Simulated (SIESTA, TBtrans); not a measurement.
# Green-function transport: 1 layer of Rh in Au(111), on the host's in-plane sites, first of a series, part 2 of 3

Aim: the trend of the conductance over a series that starts from 1 layer of Rh in Au(111), on the host's in-plane sites. The current runs along the third cell vector; the first and last atoms are layers of the leads.

SIESTA 5.4.2 and TBtrans 5.4.2; PBEsol, numerical atomic orbitals (DZP), PseudoDojo norm-conserving files converted to PSML; Green functions with half-infinite leads (the session's first sound run).

So far. Step 2 (Bulk run of the lead): SIESTA lists orbital radii in bohr. The longest on the lead's atoms, 6.08 bohr, is 3.22 Å, so two such orbitals overlap up to 6.44 Å; the nearest atoms of layers two apart are 9.78 Å apart. The projectors of the pseudopotentials let the Hamiltonian reach a little farther than the overlap. Step 3 (Self-consistent junction, 0 V, 15 atoms, case layers 1): This run is periodic; the leads' self-energies come in only at the next step.

## (4) Transmission at zero bias, 15 atoms, case layers 1

This step: PBEsol, numerical atomic orbitals (DZP), PseudoDojo norm-conserving files converted to PSML; Hamiltonian of the periodic cell between leads' self-energies (TBtrans 5.4.2).

T(E) comes from the Green function of the saved Hamiltonian with both leads attached, energy by energy.

Input file TBT.fdf:

```
TS.Voltage 0 eV
TBT.HS DEV.TSHS
%block TBT.k
  18 0 0 0.0
  0 18 0 0.0
  0 0 1 0.0
%endblock TBT.k
%block TBT.Contour.line
  from -1.02 eV to 1.02 eV
  delta 0.04 eV
  method mid-rule
%endblock TBT.Contour.line
TBT.T.Bulk true
TBT.DOS.Gf true
TBT.T.Eig 0
TBT.Elecs.Eta 0.0001 eV
%include DEV.fdf
```

Command:

```console
$ OMP_NUM_THREADS=1 mpirun -n 4 tbtrans TBT.fdf > s0.tbt0.out
```

Log:

```text
[set-up: chosen lines alone; mixer, timer, moment and ruler lines and repeats of a warning are left out throughout]
                           *  WELCOME TO TBtrans  *
reinit: Reading from file TBT.fdf
reinit: System Label: DEV
tbt: Number of transport k-points = 164
tbt: Electronic temperature (reference)             =  300.0000 K
tbt: No applied bias
tbt:           >> Electrodes <<
tbt: >> Left
tbt:   Chemical shift                               =    0.000000 eV
tbt:   Electronic temperature                       =  300.000000 K
tbt:   Electrode self-energy imaginary Eta          =  0.1000E-03 eV
tbt: >> Right
tbt:   Chemical shift                               =    0.000000 eV
tbt:   Electronic temperature                       =  300.000000 K
tbt:   Electrode self-energy imaginary Eta          =  0.1000E-03 eV
ts:              >> TBtrans contour <<
 Left principal cell is perfect!
 Right principal cell is perfect!
Region (9): [A]-device
  [ 4 -- 12 ]
  [ 1 -- 3 ]
  [ 4 -- 5 ]
  [ 13 -- 15 ]
  [ 11 -- 12 ]
Region (5): [TRI] device region
tbt: [memory] sum of electrode and sparse: 3.854 MB
tbt: Estimated file size of DEV.TBT.nc: 9.199 MB
[...]
Currents (ensure entire Fermi function window):
Left -> Right, V [V] / I [A]:  0.00000     V /  0.00000     A
Left -> Right, V [V] / P [W]:  0.00000     V /  0.00000     W
```

The job ended after 50 s (4 MPI ranks of Arm Neoverse V1, shared host; peak memory 0.18 GiB).

Numbers from this step:

```yaml
transmission_at_the_fermi_level: 0.6729
open_channels_of_the_lead: 0.8053
conductance: 0.6558 G₀
conductance_per_area: 6.75e14 S/m²
```

One spin. Table of transmission by energy, zero at the Fermi level:

energy (eV), transmission and a bar from the least value:
```
   -1.000      0.476 
   -0.920      0.503 ###
   -0.800      0.506 ####
   -0.760      0.525 ######
   -0.720      0.505 ####
   -0.600      0.481 #
   -0.520      0.479 
   -0.440      0.519 #####
   -0.360      0.525 ######
   -0.320      0.518 #####
   -0.240      0.536 ########
   -0.160      0.553 ##########
   -0.040      0.628 ###################
    0.000      0.673 #########################
    0.040      0.673 #########################
    0.160      0.716 ##############################
    0.240      0.709 #############################
    0.320      0.655 ######################
    0.440      0.692 ###########################
    0.480      0.696 ############################
    0.520      0.693 ###########################
    0.600      0.676 #########################
    0.720      0.647 #####################
    0.800      0.659 #######################
    0.920      0.679 #########################
    1.000      0.684 ##########################
```

At the mean Fermi level; k in fractions of b1, b2. Transmission by k, the first 40 of 164 rows:

| k1 | k2 | weight | t |
| --- | --- | --- | --- |
| -0.4444 | 6.24e-17 | 0.006173 | 0.9689 |
| -0.3889 | -1.18e-17 | 0.006173 | 0.6406 |
| -0.3333 | 4.86e-17 | 0.006173 | 0.9949 |
| -0.2778 | 3.11e-17 | 0.006173 | 0.9761 |
| -0.2222 | 3.12e-17 | 0.006173 | 0.925 |
| -0.1667 | 2.43e-17 | 0.006173 | 0.8202 |
| -0.1111 | 1.56e-17 | 0.006173 | 0.5602 |
| -0.05556 | 7.80e-18 | 0.006173 | 1.22e-9 |
| 0 | 0 | 0.003086 | 7.23e-10 |
| 0.5 | -2.33e-17 | 0.003086 | 0.9978 |
| -0.4444 | 0.05556 | 0.006173 | 0.9824 |
| -0.3889 | 0.05556 | 0.006173 | 0.7706 |
| -0.3333 | 0.05556 | 0.006173 | 0.9996 |
| -0.2778 | 0.05556 | 0.006173 | 0.981 |
| -0.2222 | 0.05556 | 0.006173 | 0.9448 |
| -0.1667 | 0.05556 | 0.006173 | 0.9063 |
| -0.1111 | 0.05556 | 0.006173 | 0.9544 |
| -0.05556 | 0.05556 | 0.006173 | 0.7304 |
| 0 | 0.05556 | 0.006173 | 1.22e-9 |
| 0.05556 | 0.05556 | 0.006173 | 1.22e-9 |
| 0.1111 | 0.05556 | 0.006173 | 0.73 |
| 0.1667 | 0.05556 | 0.006173 | 0.9546 |
| 0.2222 | 0.05556 | 0.006173 | 0.9064 |
| 0.2778 | 0.05556 | 0.006173 | 0.9447 |
| 0.3333 | 0.05556 | 0.006173 | 0.9807 |
| 0.3889 | 0.05556 | 0.006173 | 0.9996 |
| 0.4444 | 0.05556 | 0.006173 | 0.7702 |
| 0.5 | 0.05556 | 0.006173 | 0.9823 |
| -0.4444 | 0.1111 | 0.006173 | 7.15e-12 |
| -0.3889 | 0.1111 | 0.006173 | 0.05566 |
| -0.3333 | 0.1111 | 0.006173 | 0.9675 |
| -0.2778 | 0.1111 | 0.006173 | 0.999 |
| -0.2222 | 0.1111 | 0.006173 | 0.8706 |
| -0.1667 | 0.1111 | 0.006173 | 0.8134 |
| -0.1111 | 0.1111 | 0.006173 | 0.7387 |
| -0.05556 | 0.1111 | 0.006173 | 0.9544 |
| 0 | 0.1111 | 0.006173 | 0.5602 |
| 0.05556 | 0.1111 | 0.006173 | 0.73 |
| 0.1111 | 0.1111 | 0.006173 | 0.5602 |
| 0.1667 | 0.1111 | 0.006173 | 0.9547 |

Mulliken DOS an atom, one spin over height of the atomic layer and energy from the Fermi level.

Ten even steps from '0' (0.10 states/eV) to '9' (1.61 states/eV), each cell a mean:
```
000100000
000100000
000100000
000200000
000100000
000100000
000200000
000500000
000300000
000200000
000400000
000900000
000700000
000500010
000400000
000500000
000400000
000400000
000200000
000300000
000100000
000200000
```
Columns: height of the atomic layer (Å) from 8.43 to 27.1 (not evenly spaced); rows upwards: energy from the Fermi level (eV) from -1 to 1.

One spin. Open channels of the lead against energy, zero at the Fermi level:

energy (eV), open channels of the lead and a bar from the least value:
```
   -1.000      0.669 
   -0.920      0.669 
   -0.880      0.669 
   -0.800      0.669 
   -0.720      0.670 
   -0.640      0.676 #
   -0.600      0.676 #
   -0.520      0.713 ######
   -0.440      0.713 ######
   -0.360      0.750 ###########
   -0.320      0.786 #################
   -0.240      0.824 ######################
   -0.160      0.805 ###################
   -0.120      0.805 ###################
   -0.040      0.805 ###################
    0.000      0.805 ###################
    0.040      0.805 ###################
    0.120      0.805 ###################
    0.160      0.805 ###################
    0.240      0.805 ###################
    0.320      0.805 ###################
    0.360      0.805 ###################
    0.440      0.805 ###################
    0.520      0.805 ###################
    0.600      0.861 ###########################
    0.640      0.861 ###########################
    0.720      0.879 ##############################
    0.800      0.879 ##############################
    0.880      0.879 ##############################
    0.920      0.879 ##############################
    1.000      0.879 ##############################
```

One spin; device region. The density of states, device by energy, zero at the Fermi level; read off at these points:

| energy (eV) | density of states, device (states/eV) |
| --- | --- |
| -1.000 | 2.15 |
| -0.920 | 1.57 |
| -0.880 | 1.45 |
| -0.800 | 1.42 |
| -0.760 | 2.05 |
| -0.720 | 1.30 |
| -0.640 | 1.77 |
| -0.600 | 1.73 |
| -0.520 | 1.80 |
| -0.440 | 2.29 |
| -0.360 | 1.72 |
| -0.320 | 1.88 |
| -0.280 | 2.78 |
| -0.240 | 2.53 |
| -0.160 | 2.50 |
| -0.120 | 2.30 |
| -0.080 | 3.32 |
| -0.040 | 2.90 |
| 0.000 | 2.09 |
| 0.040 | 2.02 |
| 0.120 | 1.43 |
| 0.160 | 1.35 |
| 0.240 | 1.46 |
| 0.280 | 1.97 |
| 0.320 | 1.87 |
| 0.360 | 1.62 |
| 0.440 | 1.28 |
| 0.520 | 1.25 |
| 0.600 | 1.63 |
| 0.640 | 1.65 |
| 0.720 | 1.86 |
| 0.800 | 1.64 |
| 0.880 | 1.47 |
| 0.920 | 1.41 |
| 1.000 | 1.35 |

The conductance is 0.656 G0. By hand: With G0 = 2e²/h = 77.48 µS, G = 0.656 × 77.48 µS = 50.8 µS, a resistance of 19.7 kΩ a cell. Per area that is a resistance of 0.00148 Ω µm², or 0.275 fΩ m² once the contact resistance of the lead's 0.8053 channels (thermal mean) is taken off.

## (5) Self-consistent junction, 0 V, 15 atoms, case layers 2

This step: PBEsol, numerical atomic orbitals (DZP), PseudoDojo norm-conserving files converted to PSML; periodic run of the junction (SIESTA 5.4.2).

System of this step: 2 layers of Rh in Au(111), on the host's in-plane sites. The cell holds 15 atoms: 13 Au and 2 Rh. Its edges and angles: a = 2.949 Å, b = 2.949 Å, c = 35.029 Å, α = 90.0°, β = 90.0°, γ = 60.0°. Regions: left electrode layer, 3 atoms (3 Au); scattering region, 9 atoms (7 Au and 2 Rh); right electrode layer, 3 atoms (3 Au). The structure's axis is c.

Changed here: layers 2.

Input file DEV.fdf:

```
SystemLabel DEV
NumberOfAtoms 15
NumberOfSpecies 2
%block ChemicalSpeciesLabel
  1 79 Au
  2 45 Rh
%endblock ChemicalSpeciesLabel
LatticeConstant 1.0 Ang
%block LatticeVectors
  2.948635 0.000000 0.000000
  1.474318 2.553593 0.000000
  0.000000 0.000000 35.028886
%endblock LatticeVectors
AtomicCoordinatesFormat Ang
%block AtomicCoordinatesAndAtomicSpecies
  0.000000 0.000000 1.203775 1
  1.474318 0.851198 3.611326 1
  2.948635 1.702395 6.018877 1
  0.000000 0.000000 8.426427 1
  1.474318 0.851198 10.833978 1
  2.948635 1.702395 13.241528 1
  0.000000 0.000000 15.377986 2
  1.474318 0.851198 17.243350 2
  2.948635 1.702395 19.379807 1
  0.000000 0.000000 21.787358 1
  1.474318 0.851198 24.194908 1
  2.948635 1.702395 26.602459 1
  0.000000 0.000000 29.010009 1
  1.474318 0.851198 31.417560 1
  2.948635 1.702395 33.825111 1
%endblock AtomicCoordinatesAndAtomicSpecies
XC.Functional GGA
XC.Authors PBEsol
PAO.BasisSize DZP
PAO.EnergyShift 0.01 Ry
PAO.SplitNorm 0.15
Mesh.Cutoff 300 Ry
ElectronicTemperature 300 K
Spin non-polarized
MaxSCFIterations 200
SCF.MustConverge true
SCF.DM.Tolerance 0.0001
SCF.H.Tolerance 0.001 eV
SCF.Mixer.Method Pulay
SCF.Mixer.Weight 0.05
SCF.Mixer.History 10
WriteMullikenPop 1
%block kgrid.MonkhorstPack
  10 0 0 0.0
  0 10 0 0.0
  0 0 2 0.0
%endblock kgrid.MonkhorstPack
%block TS.Elecs
  Left
  Right
%endblock TS.Elecs
%block TS.Elec.Left
  HS ELEC.TSHS
  DM-init bulk
  chemical-potential Left
  semi-inf-direction -A3
  electrode-position 1
  bulk true
  Eta 0.0001 eV
  Out-of-core true
  tbt.Out-of-core false
%endblock TS.Elec.Left
%block TS.Elec.Right
  HS ELEC.TSHS
  DM-init bulk
  chemical-potential Right
  semi-inf-direction +A3
  electrode-position end -1
  bulk true
  Eta 0.0001 eV
  Out-of-core true
  tbt.Out-of-core false
%endblock TS.Elec.Right
%block TS.ChemPots
  Left
  Right
%endblock TS.ChemPots
%block TS.ChemPot.Left
  mu V/2
  contour.eq
    begin
      C-Left
      T-Left
    end
%endblock TS.ChemPot.Left
%block TS.Contour.C-Left
  part circle
  from -130.0 eV + V/2 to -10 kT + V/2
  points 40
  method g-legendre
%endblock TS.Contour.C-Left
%block TS.Contour.T-Left
  part tail
  from prev to inf
  points 10
  method g-fermi
%endblock TS.Contour.T-Left
%block TS.ChemPot.Right
  mu -V/2
  contour.eq
    begin
      C-Right
      T-Right
    end
%endblock TS.ChemPot.Right
%block TS.Contour.C-Right
  part circle
  from -130.0 eV - V/2 to -10 kT - V/2
  points 40
  method g-legendre
%endblock TS.Contour.C-Right
%block TS.Contour.T-Right
  part tail
  from prev to inf
  points 10
  method g-fermi
%endblock TS.Contour.T-Right
TS.Elecs.Neglect.Principal true
TS.Contours.Eq.Pole 2.5 eV
%block TS.Contours.nEq
  neq
%endblock TS.Contours.nEq
%block TS.Contour.nEq.neq
  part line
  from -|V|/2 - 5 kT to |V|/2 + 5 kT
  delta 0.02 eV
  method mid-rule
%endblock TS.Contour.nEq.neq
Diag.ParallelOverK true
SaveElectrostaticPotential true
DM.UseSaveDM true
SolutionMethod diagon
TS.HS.Save true
```

Command:

```console
$ OMP_NUM_THREADS=1 mpirun -n 4 siesta DEV.fdf > s1.scf0.out
```

Log:

```text
[...]
initatomlists: Number of atoms, orbitals, and projectors:     15   285   361
siesta: k-grid: Number of k-points = 116
Attempting to read DM from file... Failed...
InitMesh: MESH = 30 x 30 x 384 = 345600
[...]
iscf     Eharris(eV)        E_KS(eV)     FreeEng(eV)     dDmax    Ef(eV) dHmax(eV)
[...]
scf:   22   -58510.016333   -58510.016329   -58510.035998  0.000115 -1.975899  0.002330
   scf:   23   -58510.016332   -58510.016331   -58510.035999  0.000045 -1.975959  0.001505
   scf:   24   -58510.016332   -58510.016331   -58510.035999  0.000045 -1.975903  0.001585
   scf:   25   -58510.016332   -58510.016332   -58510.036000  0.000050 -1.975810  0.000656
[...]
SCF Convergence by DM+H criterion
max |DM_out - DM_in|         :     0.0000495654
max |H_out - H_in|      (eV) :     0.0006555036
SCF cycle converged after 25 iterations
siesta:         Total =  -58510.016332
siesta:         Fermi =      -1.975810
Job completed
```

The job ended after 87 s (4 MPI ranks; peak memory 0.89 GiB).

Counted from each run's Fermi level, the end layer's on-site energies lie 0.0020 eV from those of the bulk electrode, a small step on average. The largest force on an atom between the electrode layers is 1.0 eV/Å, so this geometry lies well off its minimum at this level.

## (6) T(E) at 0 V, 15 atoms, case layers 2

This step: PBEsol, numerical atomic orbitals (DZP), PseudoDojo norm-conserving files converted to PSML; Hamiltonian of the periodic cell between leads' self-energies (TBtrans 5.4.2).

TBT.fdf is that of step 4.

Command:

```console
$ OMP_NUM_THREADS=1 mpirun -n 4 tbtrans TBT.fdf > s1.tbt0.out
```

Log:

```text
[set-up: chosen lines alone; mixer, timer, moment and ruler lines and repeats of a warning are left out throughout]
                           *  WELCOME TO TBtrans  *
reinit: Reading from file TBT.fdf
reinit: System Label: DEV
tbt: Number of transport k-points = 164
tbt: Electronic temperature (reference)             =  300.0000 K
tbt: No applied bias
tbt:           >> Electrodes <<
tbt: >> Left
tbt:   Chemical shift                               =    0.000000 eV
tbt:   Electronic temperature                       =  300.000000 K
[...]
tbt:   Electronic temperature                       =  300.000000 K
tbt:   Electrode self-energy imaginary Eta          =  0.1000E-03 eV
ts:              >> TBtrans contour <<
 Left principal cell is perfect!
 Right principal cell is perfect!
Region (9): [A]-device
  [ 4 -- 12 ]
  [ 1 -- 3 ]
  [ 4 -- 5 ]
  [ 13 -- 15 ]
  [ 11 -- 12 ]
Region (4): [TRI] device region
tbt: [memory] sum of electrode and sparse: 3.979 MB
tbt: Estimated file size of DEV.TBT.nc: 9.199 MB
[...]
Currents (ensure entire Fermi function window):
Left -> Right, V [V] / I [A]:  0.00000     V /  0.00000     A
Left -> Right, V [V] / P [W]:  0.00000     V /  0.00000     W
```

Run time: 51 s. Hardware: 4 MPI ranks; peak memory 0.19 GiB.

One spin. Table of transmission by energy, zero at the Fermi level:

| energy (eV) | transmission |
| --- | --- |
| -1.000 | 0.472 |
| -0.920 | 0.484 |
| -0.800 | 0.553 |
| -0.720 | 0.580 |
| -0.680 | 0.583 |
| -0.600 | 0.558 |
| -0.520 | 0.556 |
| -0.440 | 0.540 |
| -0.320 | 0.585 |
| -0.240 | 0.560 |
| -0.160 | 0.543 |
| -0.040 | 0.561 |
| 0.000 | 0.546 |
| 0.040 | 0.542 |
| 0.160 | 0.442 |
| 0.240 | 0.418 |
| 0.320 | 0.418 |
| 0.440 | 0.448 |
| 0.520 | 0.503 |
| 0.600 | 0.592 |
| 0.720 | 0.633 |
| 0.800 | 0.653 |
| 0.920 | 0.677 |
| 1.000 | 0.681 |

The conductance is 0.542 G0, 17 % under that of the case layers 1. Per area that is a resistance of 0.00179 Ω µm², or 0.585 fΩ m² once the contact resistance of the lead's 0.8053 channels (thermal mean) is taken off.

## (7) Self-consistent junction, 0 V, 15 atoms, case layers 3

This step: PBEsol, numerical atomic orbitals (DZP), PseudoDojo norm-conserving files converted to PSML; periodic run of the junction (SIESTA 5.4.2).

System of this step: 3 layers of Rh in Au(111), on the host's in-plane sites. The cell holds 15 atoms: 12 Au and 3 Rh. Cell: a = 2.949 Å, b = 2.949 Å, c = 34.487 Å, α = 90.0°, β = 90.0°, γ = 60.0°. Regions: left electrode layer, 3 atoms (3 Au); scattering region, 9 atoms (6 Au and 3 Rh); right electrode layer, 3 atoms (3 Au). The structure's axis is c.

Changed here: layers 3.

DEV.fdf, as its differences from that of step 5:

```diff
@@ -11,3 +11,3 @@
   1.474318 2.553593 0.000000
-  0.000000 0.000000 35.028886
+  0.000000 0.000000 34.486699
 %endblock LatticeVectors
@@ -23,9 +23,9 @@
   1.474318 0.851198 17.243350 2
-  2.948635 1.702395 19.379807 1
-  0.000000 0.000000 21.787358 1
-  1.474318 0.851198 24.194908 1
-  2.948635 1.702395 26.602459 1
-  0.000000 0.000000 29.010009 1
-  1.474318 0.851198 31.417560 1
-  2.948635 1.702395 33.825111 1
+  2.948635 1.702395 19.108714 2
+  0.000000 0.000000 21.245171 1
+  1.474318 0.851198 23.652722 1
+  2.948635 1.702395 26.060272 1
+  0.000000 0.000000 28.467823 1
+  1.474318 0.851198 30.875373 1
+  2.948635 1.702395 33.282924 1
 %endblock AtomicCoordinatesAndAtomicSpecies
```

Command:

```console
$ OMP_NUM_THREADS=1 mpirun -n 4 siesta DEV.fdf > s2.scf0.out
```

Log:

```text
[...]
initatomlists: Number of atoms, orbitals, and projectors:     15   285   354
siesta: k-grid: Number of k-points = 116
Attempting to read DM from file... Failed...
InitMesh: MESH = 30 x 30 x 360 = 324000
[...]
iscf     Eharris(eV)        E_KS(eV)     FreeEng(eV)     dDmax    Ef(eV) dHmax(eV)
[...]
scf:   25   -57687.714385   -57687.714379   -57687.747817  0.000726 -2.047626  0.005554
   scf:   26   -57687.714378   -57687.714378   -57687.747818  0.000113 -2.047787  0.004599
   scf:   27   -57687.714375   -57687.714377   -57687.747818  0.000079 -2.048117  0.001402
   scf:   28   -57687.714377   -57687.714377   -57687.747818  0.000009 -2.048118  0.000983
[...]
SCF Convergence by DM+H criterion
max |DM_out - DM_in|         :     0.0000087973
max |H_out - H_in|      (eV) :     0.0009832475
SCF cycle converged after 28 iterations
siesta:         Total =  -57687.714377
siesta:         Fermi =      -2.048118
Job completed
```

The job ended after 1.7 min (4 MPI ranks; peak memory 0.89 GiB).

Counted from each run's Fermi level, the end layer's on-site energies lie 0.023 eV from those of the bulk electrode, a small step on average. The largest force on an atom between the electrode layers is 1.5 eV/Å, so this geometry lies well off its minimum at this level.

## (8) Transmission at zero bias, 15 atoms, case layers 3

This step: PBEsol, numerical atomic orbitals (DZP), PseudoDojo norm-conserving files converted to PSML; Hamiltonian of the periodic cell between leads' self-energies (TBtrans 5.4.2).

TBT.fdf is that of step 6.

Command:

```console
$ OMP_NUM_THREADS=1 mpirun -n 4 tbtrans TBT.fdf > s2.tbt0.out
```

Log:

```text
[set-up: chosen lines alone; mixer, timer, moment and ruler lines and repeats of a warning are left out throughout]
                           *  WELCOME TO TBtrans  *
reinit: Reading from file TBT.fdf
reinit: System Label: DEV
tbt: Number of transport k-points = 164
tbt: Electronic temperature (reference)             =  300.0000 K
tbt: No applied bias
tbt:           >> Electrodes <<
tbt: >> Left
tbt:   Chemical shift                               =    0.000000 eV
tbt:   Electronic temperature                       =  300.000000 K
[...]
tbt:   Electronic temperature                       =  300.000000 K
tbt:   Electrode self-energy imaginary Eta          =  0.1000E-03 eV
ts:              >> TBtrans contour <<
 Left principal cell is perfect!
 Right principal cell is perfect!
Region (9): [A]-device
  [ 4 -- 12 ]
  [ 1 -- 3 ]
  [ 4 -- 5 ]
  [ 13 -- 15 ]
  [ 11 -- 12 ]
Region (5): [TRI] device region
tbt: [memory] sum of electrode and sparse: 4.119 MB
tbt: Estimated file size of DEV.TBT.nc: 9.199 MB
[...]
Currents (ensure entire Fermi function window):
Left -> Right, V [V] / I [A]:  0.00000     V /  0.00000     A
Left -> Right, V [V] / P [W]:  0.00000     V /  0.00000     W
```

The job ended after 51 s (4 MPI ranks; peak memory 0.2 GiB).

One spin. Transmission against energy, zero at the Fermi level:

| energy (eV) | transmission |
| --- | --- |
| -1.000 | 0.474 |
| -0.960 | 0.491 |
| -0.920 | 0.518 |
| -0.880 | 0.493 |
| -0.840 | 0.478 |
| -0.800 | 0.460 |
| -0.720 | 0.465 |
| -0.680 | 0.466 |
| -0.640 | 0.470 |
| -0.560 | 0.456 |
| -0.520 | 0.477 |
| -0.440 | 0.465 |
| -0.400 | 0.492 |
| -0.360 | 0.483 |
| -0.280 | 0.516 |
| -0.240 | 0.578 |
| -0.200 | 0.624 |
| -0.120 | 0.674 |
| -0.080 | 0.695 |
| -0.040 | 0.702 |
| 0.000 | 0.678 |
| 0.040 | 0.663 |
| 0.080 | 0.673 |
| 0.120 | 0.673 |
| 0.200 | 0.654 |
| 0.240 | 0.619 |
| 0.280 | 0.629 |
| 0.360 | 0.672 |
| 0.400 | 0.653 |
| 0.440 | 0.633 |
| 0.520 | 0.600 |
| 0.560 | 0.590 |
| 0.640 | 0.609 |
| 0.680 | 0.605 |
| 0.720 | 0.603 |
| 0.800 | 0.583 |
| 0.840 | 0.571 |
| 0.880 | 0.569 |
| 0.960 | 0.572 |
| 1.000 | 0.569 |

The conductance is 0.680 G0, 3.7 % over that of the case layers 1. Per area that is a resistance of 0.00143 Ω µm², or 0.222 fΩ m² once the contact resistance of the lead's 0.8053 channels (thermal mean) is taken off.

[end of part 2 of 3]

[Logs are printed without paths, hosts, clocks, repeated set-up lines and the standing remarks that a program may print on its own settings, such as how far it seeks lower states.]

[Hosts, paths, dates, database ids (printed as entryN), source tags and the programs' standing remarks are cut or masked in the printed files.]

[The hand estimate by Mott's formula is printed only where it lies within 25 % of the full integral.]
